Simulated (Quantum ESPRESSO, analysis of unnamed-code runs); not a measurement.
# N_C in C (Fd-3m): configuration coordinates (+1/0) (Quantum ESPRESSO)

How strongly does a change of charge (+1/0) at N_C couple to the lattice of C (Fd-3m)? Model: a cell of 64 host atoms with 1 C taken out and 1 N put in.

Program: Quantum ESPRESSO 7.5. Level of theory: Quantum ESPRESSO plane-wave DFT, LDA-PW92, PseudoDojo 0.4.1 SR LDA standard potentials; two charge states of a defect supercell and the line between their minima. Results are calculated unless marked as measured.

Most raw output is cut from this account.

### 1. Starting point

The cell holds 64 atoms: 63 C and 1 N. Cell: a = 7.074 Å, b = 7.074 Å, c = 7.074 Å, α = 90.0°, β = 90.0°, γ = 90.0°. It derives from C. Nearest the centre at fractional (0.500, 0.500, 0.500): N57 at 0.01 Å, C61 at 1.53 Å, C16 at 1.54 Å, C23 at 1.55 Å, C38 at 1.55 Å, C58 at 2.49 Å, C12 at 2.50 Å, C60 at 2.50 Å. The cell carries charge +1.

The host's cell was relaxed beforehand at this level; the supercell's shortest repeat is 7.1 Å, and it is sampled at the zone centre.

### 2. Relaxation at charge +1

Each charge is relaxed from slightly displaced atoms, without symmetry and at a held total moment; a net charge is offset by a uniform background.

pw.in reads:

```
&CONTROL
  calculation = 'relax'
  prefix = 'pwscf'
  outdir = './tmp'
  pseudo_dir = './pseudo'
  tprnfor = .true.
  disk_io = 'low'
  nstep = 90
  forc_conv_thr = 0.00047
  etot_conv_thr = 0.0001
/
&SYSTEM
  ibrav = 0
  nat = 64
  ntyp = 2
  ecutwfc = 84
  nbnd = 136
  occupations = 'smearing'
  smearing = 'fd'
  degauss = 0.00073499
  tot_charge = 1
  nosym = .true.
/
&ELECTRONS
  conv_thr = 6d-08
  electron_maxstep = 100
  mixing_beta = 0.5
/
&IONS
  ion_dynamics = 'bfgs'
/
ATOMIC_SPECIES
C     12.0110 C.upf
N     14.0070 N.upf
CELL_PARAMETERS angstrom
   7.0740211746    0.0000000000    0.0000000000
   0.0000000000    7.0740211746    0.0000000000
   0.0000000000    0.0000000000    7.0740211746
ATOMIC_POSITIONS crystal
C      0.0000026085    0.0006334704   -0.0005812914
C     -0.0018884418    0.2490359003    0.2478972782
C      0.2501275306    0.0028418389    0.2489563082
C      0.2486843235    0.2510386781    0.0007567556
C      0.1252235240    0.1230270033    0.1249379734
C      0.1264743450    0.3721496808    0.3740296557
C      0.3709685813    0.1222656194    0.3710947211
C      0.3745015046    0.3723124625    0.1255751984
[... 52 atom lines left out ...]
C      0.6240645804    0.6239229019    0.6263360490
C      0.6243599095    0.8746788736    0.8750471194
C      0.8774947091    0.6264429791    0.8758112789
C      0.8738049837    0.8720696256    0.6270134162
K_POINTS gamma
```

Started as:

```console
OMP_NUM_THREADS=1 mpirun -n 4 pw.x -in pw.in > pw.out
```

Elapsed: 91 s, on 4 MPI ranks of Arm Neoverse V1, shared host; peak memory 0.55 GiB; 6.1 min of CPU time.

Step by step:

| step | energy less that of the first step (eV) |
| --- | --- |
| 0 | 0.0000 |
| 1 | -0.6379 |
| 2 | -0.7884 |
| 3 | -0.7998 |
| 4 | -0.8053 |
| 5 | -0.8069 |
| 6 | -0.8072 |
| 7 | -0.8072 |

The atoms that moved most (Å):

| atom | dx | dy | dz | length |
| --- | --- | --- | --- | --- |
| C43 | 0.027 | -0.014 | 0.026 | 0.040 |
| C7 | 0.023 | 0.016 | 0.026 | 0.039 |
| C42 | 0.032 | 0.018 | -0.008 | 0.038 |
| C9 | -0.007 | 0.002 | 0.037 | 0.038 |
| C35 | -0.007 | -0.035 | 0.011 | 0.037 |
| C17 | 0.005 | -0.032 | -0.013 | 0.034 |
| C53 | 0.016 | 0.011 | -0.028 | 0.034 |
| C24 | 0.004 | -0.012 | 0.030 | 0.033 |

Levels next to the filling edge at the end (bands from 1, the run's own zero):

| spin | band | energy (eV) | filled by count |
| --- | --- | --- | --- |
| both | 124 | 10.849 | yes |
| both | 125 | 10.849 | yes |
| both | 126 | 13.584 | yes |
| both | 127 | 13.584 | yes |
| both | 128 | 13.585 | yes |
| both | 129 | 17.161 | no |
| both | 130 | 17.851 | no |
| both | 131 | 17.852 | no |
| both | 132 | 17.852 | no |
| both | 133 | 18.148 | no |

First to last step the energy falls by 0.807 eV; the largest move, 0.040 Å, is that of C43.

### 3. Relaxation at charge 0

The state with one electron more starts from the ideal cell with other random displacements.

pw.in reads:

```
&CONTROL
  calculation = 'relax'
  prefix = 'pwscf'
  outdir = './tmp'
  pseudo_dir = './pseudo'
  tprnfor = .true.
  disk_io = 'low'
  nstep = 90
  forc_conv_thr = 0.00047
  etot_conv_thr = 0.0001
/
&SYSTEM
  ibrav = 0
  nat = 64
  ntyp = 2
  ecutwfc = 84
  nbnd = 137
  occupations = 'smearing'
  smearing = 'fd'
  degauss = 0.00073499
  nspin = 2
  starting_magnetization(1) = 0.125
  starting_magnetization(2) = 0.1
  tot_magnetization = 1
  nosym = .true.
/
&ELECTRONS
  conv_thr = 6d-08
  electron_maxstep = 100
  mixing_beta = 0.3
/
&IONS
  ion_dynamics = 'bfgs'
/
ATOMIC_SPECIES
C     12.0110 C.upf
N     14.0070 N.upf
CELL_PARAMETERS angstrom
   7.0740211746    0.0000000000    0.0000000000
   0.0000000000    7.0740211746    0.0000000000
   0.0000000000    0.0000000000    7.0740211746
ATOMIC_POSITIONS crystal
C      0.0020492880   -0.0002983630    0.0011490293
C      0.0016569990    0.2517624724    0.2519537335
[... 13 atom lines left out ...]
C      0.3748102466    0.3749702509    0.6219256584
[... 6 atom lines left out ...]
C      0.3751017793    0.6248866378    0.3750814252
[... 4 atom lines left out ...]
C      0.2530966972    0.7490170009    0.5016363843
[... 9 atom lines left out ...]
C      0.6237714370    0.3736535272    0.3783984313
[... 18 atom lines left out ...]
N      0.5010676831    0.5039670699    0.5012552386
[... 3 atom lines left out ...]
C      0.6242125797    0.6235607797    0.6263503792
[... 2 atom lines left out ...]
C      0.8725582788    0.8752467237    0.6225595630
K_POINTS gamma
```

The job ended after 3.2 min (4 MPI ranks; peak memory 0.67 GiB; 13 min of CPU time).

Relaxation path:

| step | energy less that of the first step (eV) |
| --- | --- |
| 0 | 0.0000 |
| 1 | -1.0383 |
| 2 | -1.1860 |
| 3 | -1.2016 |
| 4 | -1.2073 |
| 5 | -1.2087 |
| 6 | -1.2091 |
| 7 | -1.2093 |

The atoms that moved most (Å):

| atom | dx | dy | dz | length |
| --- | --- | --- | --- | --- |
| C38 | 0.042 | -0.024 | -0.056 | 0.074 |
| C16 | -0.025 | -0.025 | 0.049 | 0.060 |
| C20 | 0.030 | 0.047 | 0.008 | 0.056 |
| C23 | -0.027 | 0.027 | -0.025 | 0.046 |
| C61 | 0.027 | 0.033 | 0.015 | 0.046 |
| C5 | -0.028 | -0.024 | 0.016 | 0.040 |
| C46 | 0.014 | -0.008 | -0.037 | 0.040 |
| C15 | -0.032 | 0.019 | -0.014 | 0.040 |

Levels next to the filling edge at the end (bands from 1, the run's own zero):

| spin | band | energy (eV) | filled by count |
| --- | --- | --- | --- |
| up | 125 | 10.769 | yes |
| up | 126 | 13.547 | yes |
| up | 127 | 13.548 | yes |
| up | 128 | 13.551 | yes |
| up | 129 | 16.996 | yes |
| up | 130 | 17.837 | no |
| up | 131 | 17.892 | no |
| up | 132 | 17.908 | no |
| up | 133 | 18.151 | no |
| up | 134 | 18.151 | no |
| down | 124 | 10.782 | yes |
| down | 125 | 10.784 | yes |
| down | 126 | 13.567 | yes |
| down | 127 | 13.568 | yes |
| down | 128 | 13.571 | yes |
| down | 129 | 17.136 | no |
| down | 130 | 17.899 | no |
| down | 131 | 17.947 | no |
| down | 132 | 17.961 | no |
| down | 133 | 18.170 | no |

From the first step to the last the energy fell by 1.209 eV, and the largest move was 0.07 Å (C38).

### 4. Single points along the line

The straight line between the two minima reduces the change of structure to one coordinate; points past both ends test how harmonic the wells are.

R(λ) = R₀ + λ (R₁ − R₀), centre of mass held: λ = 0 is the minimum of charge 0, λ = 1 that of charge +1. One of the runs, charge +1 at λ = 0:

pw.in reads:

```
&CONTROL
  calculation = 'scf'
  prefix = 'pwscf'
  outdir = './tmp'
  pseudo_dir = './pseudo'
  tprnfor = .true.
  disk_io = 'low'
/
&SYSTEM
  ibrav = 0
  nat = 64
  ntyp = 2
  ecutwfc = 84
  nbnd = 136
  occupations = 'smearing'
  smearing = 'fd'
  degauss = 0.00073499
  tot_charge = 1
  nosym = .true.
/
&ELECTRONS
  conv_thr = 6d-08
  electron_maxstep = 100
  mixing_beta = 0.5
  startingpot = 'file'
  startingwfc = 'file'
/
ATOMIC_SPECIES
C     12.0110 C.upf
N     14.0070 N.upf
CELL_PARAMETERS angstrom
   7.0740211746    0.0000000000    0.0000000000
   0.0000000000    7.0740211746    0.0000000000
   0.0000000000    0.0000000000    7.0740211746
ATOMIC_POSITIONS crystal
C      0.0000356339   -0.0002674767   -0.0001061164
C      0.0001066008    0.2497679198    0.2499060640
[... 13 atom lines left out ...]
C      0.3712621243    0.3714576705    0.6288543304
[... 6 atom lines left out ...]
C      0.3712230263    0.6287283869    0.3715824959
[... 14 atom lines left out ...]
C      0.6297123819    0.3702468344    0.3704398253
[... 18 atom lines left out ...]
N      0.4996622789    0.5003627084    0.5005617951
[... 2 atom lines left out ...]
C      0.7493205932    0.7491147435    0.4994394702
C      0.6280940825    0.6282748873    0.6284642161
[... 2 atom lines left out ...]
C      0.8749970696    0.8747426332    0.6251126369
K_POINTS gamma
```

The job ended after 15 s (4 MPI ranks; peak memory 0.57 GiB).

Energies over each state's relaxed minimum (eV):

| λ | Q (amu½ Å) | charge +1 | charge 0 |
| --- | --- | --- | --- |
| -0.5 | -0.149 | 0.3194 | 0.0319 |
| 0 | 0.000 | 0.1444 | 0.0000 |
| 0.33 | 0.098 | 0.0655 | 0.0138 |
| 0.67 | 0.199 | 0.0161 | 0.0579 |
| 1 | 0.298 | 0.0000 | 0.1303 |
| 1.5 | 0.447 | 0.0381 | 0.2976 |

The 10 points took 3.8 min together.

### 5. Configuration-coordinate diagram

Each curve is fitted by a parabola E = ½ Ω² Q² through its minimum; S = relaxation energy / ħΩ.

ΔQ = 0.298 amu½ Å, ΔR = 0.086 Å, modal mass 12.0 amu.

| state | ħΩ (meV) | relaxation energy (eV) | S | largest miss (meV) |
| --- | --- | --- | --- | --- |
| charge +1 | 116.0 | 0.144 | 1.24 | 2.4 |
| charge 0 | 111.5 | 0.130 | 1.17 | 1.5 |

### 6. Summary of results

```yaml
delta_q: 0.30 amu½ Å
relaxation_energy_of_charge_plus_1: 0.14 eV
relaxation_energy_of_charge_0: 0.13 eV
huang_rhys_factor_of_charge_0: 1.2
```

**Reading.** The change of charge moves the atoms by ΔQ = 0.30 amu½ Å, and the cell's lattice takes up 0.14 eV (charge +1) and 0.13 eV (charge 0). From the minimum of charge 0 to that of charge +1 the largest moves are 0.04 to 0.05 Å, by 3 C atoms, 1.6 Å from the defect's centre. These are differences at fixed charge from uncorrected cell energies; ions beyond the cell can't answer, so in an ionic host they are too small. No level is placed here, since that needs the host's edges and a correction. The runs told in this session's steps took 8.5 min of wall time together, on 4 MPI ranks. Limits: one start from small random displacements, which can miss a deeper distorted minimum; one cell of 64 atoms at the zone centre, images 7.1 Å apart; that one point can miss the host's band edges, so a level near an edge may be bound by the sampling alone; LDA-PW92 makes the gap too small and tends to spread out bound carriers.

[Logs are printed without paths, hosts, clocks, repeated set-up lines and the standing remarks that a program may print on its own settings, such as how far it seeks lower states.]

[Hosts, paths, dates, database ids (printed as entryN), source tags and the programs' standing remarks are cut or masked in the printed files.]
